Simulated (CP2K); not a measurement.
# Inner-shell spectrum of carboxyacetonitrile

Aim: the absorption lines of gas-phase carboxyacetonitrile (O K edge), atom by atom, and how they depend on functional, basis and the core-level correction.

Method: linear-response TDDFT with core-valence separation, all-electron GAPW, in CP2K 2026.2.

Report form: the programs' logs are mostly left out.

## Step 1: The structure

Bond lengths: N1–C2 1.161 Å, C2–C3 1.462 Å, C3–C4 1.499 Å, C4–O5 1.218 Å, C4–O6 1.352 Å, C3–H7 1.095 Å, C3–H8 1.095 Å, O6–H9 0.982 Å. Angles: N1–C2–C3 177.2°, C2–C3–C4 111.7°, C2–C3–H7 109.8°, C2–C3–H8 109.8°, C4–C3–H7 108.4°, C4–C3–H8 108.4°, H7–C3–H8 108.9°, C3–C4–O5 128.5°, C3–C4–O6 111.7°, O5–C4–O6 119.8°, C4–O6–H9 104.3°.

## Step 2: Relaxing the start structure

The start structure is a rough guess, built from the bonding pattern.

File run.inp:

```
&GLOBAL
  PROJECT mol
  RUN_TYPE GEO_OPT
  PRINT_LEVEL LOW
  PREFERRED_DIAG_LIBRARY SCALAPACK
&END GLOBAL
&MOTION
  &GEO_OPT
    OPTIMIZER BFGS
    MAX_ITER 60
    MAX_FORCE 6.0E-4
    MAX_DR 6.0E-3
    RMS_DR 3.0E-3
  &END GEO_OPT
&END MOTION
&FORCE_EVAL
  &DFT
    BASIS_SET_FILE_NAME BASIS_MOLOPT_UZH
    POTENTIAL_FILE_NAME POTENTIAL_UZH
    CHARGE 0
    &MGRID
      CUTOFF 320
      REL_CUTOFF 40
    &END MGRID
    &SCF
      EPS_SCF 1.0E-6
      MAX_SCF 60
    &END SCF
    &XC
      &XC_FUNCTIONAL PBE
      &END XC_FUNCTIONAL
    &END XC
  &END DFT
  &SUBSYS
    &CELL
      ABC 12 12 12
      PERIODIC XYZ
    &END CELL
    &TOPOLOGY
      &CENTER_COORDINATES
      &END CENTER_COORDINATES
    &END TOPOLOGY
    &COORD
      N    -2.288800    1.271000    1.160100
      C    -1.536000    0.666800    0.515100
      C    -0.641300   -0.112900   -0.338800
      C     0.777000   -0.051600    0.143900
      O     1.224600    0.541900    1.108800
      O     1.605800   -0.772100   -0.644700
      H    -0.958000   -1.161000   -0.347200
      H    -0.674700    0.275400   -1.362000
      H     2.491300   -0.657500   -0.235200
    &END COORD
    &KIND N
      BASIS_SET TZV2P-MOLOPT-PBE-GTH-q5
      POTENTIAL GTH-PBE-q5
    &END KIND
    &KIND C
      BASIS_SET TZV2P-MOLOPT-PBE-GTH-q4
      POTENTIAL GTH-PBE-q4
    &END KIND
    &KIND O
      BASIS_SET TZV2P-MOLOPT-PBE-GTH-q6
      POTENTIAL GTH-PBE-q6
    &END KIND
    &KIND H
      BASIS_SET TZV2P-MOLOPT-PBE-GTH-q1
      POTENTIAL GTH-PBE-q1
    &END KIND
  &END SUBSYS
&END FORCE_EVAL
```

Run with:

```console
> OMP_NUM_THREADS=2 cp2k.psmp -i run.inp -o run.out
```

It took 3.3 min on 2 threads of Arm Neoverse V1, shared host; peak memory 1 GiB.

The optimisation converged. Bond lengths (Å): N1–C2 1.162, C2–C3 1.454, C3–C4 1.525, C4–O5 1.210, C4–O6 1.362, C–H 1.101, O–H 0.980.

## Step 3: O K edge, PBEh(45%), aug-cc-pVDZ

One atom of each bonding pattern is excited: O5 (bonded to C) and O6 (bonded to C and H).

File run.inp:

```
&GLOBAL
  PROJECT mol
  RUN_TYPE ENERGY
  PRINT_LEVEL LOW
  PREFERRED_DIAG_LIBRARY SCALAPACK
&END GLOBAL
&FORCE_EVAL
  &DFT
    BASIS_SET_FILE_NAME EMSL_BASIS_SETS
    POTENTIAL_FILE_NAME POTENTIAL
    AUTO_BASIS RI_XAS MEDIUM
    CHARGE 0
    &MGRID
      CUTOFF 300
      REL_CUTOFF 50
      NGRIDS 5
    &END MGRID
    &QS
      METHOD GAPW
    &END QS
    &POISSON
      PERIODIC NONE
      PSOLVER WAVELET
    &END POISSON
    &SCF
      SCF_GUESS ATOMIC
      EPS_SCF 1.0E-07
      MAX_SCF 60
    &END SCF
    &XC
      &XC_FUNCTIONAL
        &HYB_GGA_XC_PBEH
          _BETA 0.45
        &END HYB_GGA_XC_PBEH
      &END XC_FUNCTIONAL
      &HF
        FRACTION 0.45
        &MEMORY
          MAX_MEMORY 4800
        &END MEMORY
      &END HF
    &END XC
    &XAS_TDP
      &DONOR_STATES
        DEFINE_EXCITED BY_INDEX
        ATOM_LIST 5 6
        STATE_TYPES 1s 1s
        N_SEARCH 6
        LOCALIZE
      &END DONOR_STATES
      TAMM_DANCOFF T
      N_EXCITED 30
      GRID O 150 200
      &KERNEL
        RI_REGION 3
        &XC_FUNCTIONAL
          &HYB_GGA_XC_PBEH
            _BETA 0.45
          &END HYB_GGA_XC_PBEH
        &END XC_FUNCTIONAL
        &EXACT_EXCHANGE
          FRACTION 0.45
        &END EXACT_EXCHANGE
      &END KERNEL
    &END XAS_TDP
    &LOCALIZE
    &END LOCALIZE
  &END DFT
  &SUBSYS
    &CELL
      ABC 13 13 13
      PERIODIC NONE
    &END CELL
    &TOPOLOGY
      &CENTER_COORDINATES
      &END CENTER_COORDINATES
    &END TOPOLOGY
    &COORD
      N    -2.276177    1.271187    1.204081
      C    -1.546331    0.667496    0.530764
      C    -0.643595   -0.094811   -0.317355
      C     0.803280   -0.039231    0.160678
      O     1.224820    0.561731    1.123183
      O     1.584895   -0.782987   -0.670203
      H    -0.958289   -1.148727   -0.358258
      H    -0.686204    0.276028   -1.352838
      H     2.497601   -0.710686   -0.320051
    &END COORD
    &KIND N
      BASIS_SET aug-cc-pVDZ
      POTENTIAL ALL
    &END KIND
    &KIND C
      BASIS_SET aug-cc-pVDZ
      POTENTIAL ALL
    &END KIND
    &KIND O
      BASIS_SET aug-cc-pVDZ
      POTENTIAL ALL
    &END KIND
    &KIND H
      BASIS_SET aug-cc-pVDZ
      POTENTIAL ALL
    &END KIND
  &END SUBSYS
&END FORCE_EVAL
```

Elapsed: 73 s, on 2 threads; peak memory 1.6 GiB; 2 min of CPU time.

165 basis functions. The leading line of an atom is its first one with 35 % of the strongest within 2.5 eV of its lowest line over the strength cut. The first lines with a strength over 0.0015, states within 0.01 eV together:

| atom | energy (eV) | states | strength, one atom |
| --- | --- | --- | --- |
| O5 (bonded to C) | 527.43 | 1 | 0.0413 |
|  | 531.46 | 1 | 0.0016 |
|  | 532.25 | 1 | 0.0029 |
|  | 532.79 | 1 | 0.0022 |
|  | 533.90 | 1 | 0.0035 |
|  | 534.45 | 1 | 0.0025 |
|  | 534.81 | 1 | 0.0045 |
| O6 (bonded to C and H) | 530.94 | 1 | 0.0160 |
|  | 531.62 | 1 | 0.0202 |
|  | 533.40 | 1 | 0.0057 |
|  | 533.95 | 1 | 0.0205 |
|  | 534.02 | 1 | 0.0037 |
|  | 534.56 | 1 | 0.0048 |
|  | 534.91 | 2 | 0.0032 |

On this uncorrected scale the thresholds (GW2X ionisation energy less its shift, from the run below) lie at O5 533.8 and O6 535.3 eV; lines above them are discretised continuum.

Broadened with Gaussians of full width 0.5 eV, alike atoms added (oscillator strength per eV; rows of zeros left out):

| E (eV) | sum | O5 | O6 |
| --- | --- | --- | --- |
| 526.75 | 0.001 | 0.001 | 0.000 |
| 527.00 | 0.010 | 0.010 | 0.000 |
| 527.25 | 0.055 | 0.055 | 0.000 |
| 527.50 | 0.073 | 0.073 | 0.000 |
| 527.75 | 0.025 | 0.025 | 0.000 |
| 528.00 | 0.002 | 0.002 | 0.000 |
| 530.50 | 0.004 | 0.000 | 0.004 |
| 530.75 | 0.020 | 0.000 | 0.020 |
| 531.00 | 0.030 | 0.000 | 0.029 |
| 531.25 | 0.021 | 0.002 | 0.019 |
| 531.50 | 0.036 | 0.003 | 0.033 |
| 531.75 | 0.033 | 0.002 | 0.031 |
| 532.00 | 0.011 | 0.003 | 0.008 |
| 532.25 | 0.006 | 0.006 | 0.000 |
| 532.50 | 0.005 | 0.005 | 0.000 |
| 532.75 | 0.006 | 0.006 | 0.000 |
| 533.00 | 0.007 | 0.005 | 0.002 |
| 533.25 | 0.011 | 0.003 | 0.009 |
| 533.50 | 0.016 | 0.002 | 0.014 |
| 533.75 | 0.036 | 0.005 | 0.031 |
| 534.00 | 0.052 | 0.008 | 0.045 |
| 534.25 | 0.028 | 0.007 | 0.021 |
| 534.50 | 0.020 | 0.009 | 0.011 |
| 534.75 | 0.021 | 0.010 | 0.011 |
| 535.00 | 0.014 | 0.006 | 0.008 |
| 535.25 | 0.009 | 0.004 | 0.005 |
| 535.50 | 0.011 | 0.006 | 0.005 |
| 535.75 | 0.011 | 0.005 | 0.006 |
| 536.00 | 0.015 | 0.008 | 0.008 |
| 536.25 | 0.019 | 0.009 | 0.010 |
| 536.50 | 0.019 | 0.006 | 0.013 |
| 536.75 | 0.029 | 0.011 | 0.018 |
| 537.00 | 0.037 | 0.017 | 0.021 |
| 537.25 | 0.044 | 0.021 | 0.023 |
| 537.50 | 0.055 | 0.033 | 0.022 |
| 537.75 | 0.051 | 0.035 | 0.016 |
| 538.00 | 0.029 | 0.018 | 0.011 |
| 538.25 | 0.016 | 0.010 | 0.006 |
| 538.50 | 0.014 | 0.004 | 0.010 |
| 538.75 | 0.009 | 0.001 | 0.008 |

## Step 4: GW2X correction, O K edge

Changed: GW2X switched on. The orbitals of the earlier run with this functional and basis are copied in, so most of the SCF is skipped.

run.inp: that of step 3 with these lines changed.

```diff
@@ -25,3 +25,3 @@
     &SCF
-      SCF_GUESS ATOMIC
+      SCF_GUESS RESTART
       EPS_SCF 1.0E-07
@@ -64,2 +64,4 @@
       &END KERNEL
+      &GW2X
+      &END GW2X
     &END XAS_TDP
```

Elapsed: 26 s, on 2 threads; peak memory 1.7 GiB; 42 s of CPU time.

The closing ENERGY line (-319.564 Ha) differs from the SCF total energy (-321.014 Ha); it is printed after the GW2X step and isn't used here.

Against PBEh(45%) in aug-cc-pVDZ, the leading lines move by +5.00 eV (O5, to 532.43) and +5.36 eV (O6, to 536.30).

| atom | GW2X shift (eV) | core ionisation energy (eV) | leading line (eV) | term value (eV) |
| --- | --- | --- | --- | --- |
| O5 | 5.00 | 538.77 | 532.43 | 6.34 |
| O6 | 5.36 | 540.66 | 536.30 | 4.36 |

## Step 5: Another functional, O K edge

Changed: functional from PBEh(45%) to BHandHLYP.

run.inp: that of step 3 with these lines changed.

```diff
@@ -31,8 +31,7 @@
       &XC_FUNCTIONAL
-        &HYB_GGA_XC_PBEH
-          _BETA 0.45
-        &END HYB_GGA_XC_PBEH
+        &HYB_GGA_XC_BHANDHLYP
+        &END HYB_GGA_XC_BHANDHLYP
       &END XC_FUNCTIONAL
       &HF
-        FRACTION 0.45
+        FRACTION 0.5
         &MEMORY
@@ -56,8 +55,7 @@
         &XC_FUNCTIONAL
-          &HYB_GGA_XC_PBEH
-            _BETA 0.45
-          &END HYB_GGA_XC_PBEH
+          &HYB_GGA_XC_BHANDHLYP
+          &END HYB_GGA_XC_BHANDHLYP
         &END XC_FUNCTIONAL
         &EXACT_EXCHANGE
-          FRACTION 0.45
+          FRACTION 0.5
         &END EXACT_EXCHANGE
```

It took 89 s on 2 threads; peak memory 1.6 GiB; 2.5 min of CPU time.

Against PBEh(45%) in aug-cc-pVDZ, the leading lines move by +2.55 eV (O5, to 529.98) and +2.65 eV (O6, to 533.59). The next line of O5 over the strength cut lies 4.11 eV higher, against 4.03.

## Step 6: Another basis, O K edge

Changed: basis from aug-cc-pVDZ to pc-1.

run.inp: that of step 3 with these lines changed.

```diff
@@ -89,3 +89,3 @@
     &KIND N
-      BASIS_SET aug-cc-pVDZ
+      BASIS_SET pc-1
       POTENTIAL ALL
@@ -93,3 +93,3 @@
     &KIND C
-      BASIS_SET aug-cc-pVDZ
+      BASIS_SET pc-1
       POTENTIAL ALL
@@ -97,3 +97,3 @@
     &KIND O
-      BASIS_SET aug-cc-pVDZ
+      BASIS_SET pc-1
       POTENTIAL ALL
@@ -101,3 +101,3 @@
     &KIND H
-      BASIS_SET aug-cc-pVDZ
+      BASIS_SET pc-1
       POTENTIAL ALL
```

The job ended after 46 s (2 threads; peak memory 1.2 GiB; 71 s of CPU time).

Against PBEh(45%) in aug-cc-pVDZ, the leading lines move by -0.70 eV (O5, to 526.73) and -0.62 eV (O6, to 530.32); the strength of O5's goes from 0.0413 to 0.0435. The next line of O5 over the strength cut lies 5.21 eV higher, against 4.03.

```
                  atom  energy (eV)  states  strength, one atom
      O5 (bonded to C)       526.73       1              0.0435
                             531.94       1              0.0034
                             532.84       1              0.0088
                             535.23       1              0.0122
O6 (bonded to C and H)       530.32       1              0.0170
                             531.19       1              0.0258
                             533.41       1              0.0169
                             533.96       1              0.0094
```

## Step 7: Full TDDFT, O K edge

Changed: the Tamm–Dancoff approximation dropped. The orbitals of the earlier run with this functional and basis are copied in, so most of the SCF is skipped.

run.inp: that of step 3 with these lines changed.

```diff
@@ -25,3 +25,3 @@
     &SCF
-      SCF_GUESS ATOMIC
+      SCF_GUESS RESTART
       EPS_SCF 1.0E-07
@@ -50,3 +50,3 @@
       &END DONOR_STATES
-      TAMM_DANCOFF T
+      TAMM_DANCOFF F
       N_EXCITED 30
```

Elapsed: 24 s, on 2 threads; peak memory 1.6 GiB; 39 s of CPU time.

Against PBEh(45%) in aug-cc-pVDZ, the leading lines stay where they were.

## Step 8: A changed run, O K edge

In this try the input is made faulty on purpose, to show what that does.

run.inp: that of step 3 with these lines changed.

```diff
@@ -25,3 +25,3 @@
     &SCF
-      SCF_GUESS ATOMIC
+      SCF_GUESS RESTART
       EPS_SCF 1.0E-07
@@ -51,3 +51,3 @@
       TAMM_DANCOFF T
-      N_EXCITED 30
+      N_EXCITED 2
       GRID O 150 200
```

It took 23 s on 2 threads; peak memory 1.6 GiB; 39 s of CPU time.

The input has a fault: far too few excited states. Against PBEh(45%) in aug-cc-pVDZ, the leading lines stay where they were.

```
                  atom  energy (eV)  states  strength, one atom
      O5 (bonded to C)       527.43       1              0.0413
                             531.46       1              0.0016
O6 (bonded to C and H)       530.94       1              0.0160
                             531.62       1              0.0202
```

## Step 9: The O K edge level by level

```csv
level,exact exchange (%),O5 (eV),O6 (eV)
PBEh(45%),45,527.43,530.94
BHandHLYP,50,529.98,533.59
PBEh(45%) + GW2X,45,532.43,536.30
```

Leading lines.

## Step 10: Outcome

| Property | Result |
| --- | --- |
| O 1s ionisation energy, PBEh(45%) + GW2X | O5 538.77 and O6 540.66 eV |
| O K edge, leading lines, PBEh(45%) + GW2X | O5 532.43 eV and O6 536.30 eV |

At the O K edge the leading line of O5 moves from 527.4 eV (PBEh(45%)) to 530.0 eV (BHandHLYP); with GW2X it lies at 532.4 eV (PBEh(45%)). At PBEh(45%) + GW2X the leading lines run from O5 (bonded to C) to O6 (bonded to C and H) over 3.87 eV. Lines are vertical, at one geometry, with no vibrational structure. GW2X ionisation energies and lines can be off by 1 to 2 eV either way, and a good line position may hide errors that cancel. These values hold no scalar relativity, about 0.4 eV for O 1s. Rydberg lines, and the discretised continuum above threshold, depend on the basis and the box.

[Logs are printed without paths, hosts, clocks, repeated set-up lines and the standing remarks that a program may print on its own settings, such as how far it seeks lower states.]

[Hosts, paths, dates, database ids (printed as entryN), source tags and the programs' standing remarks are cut or masked in the printed files.]
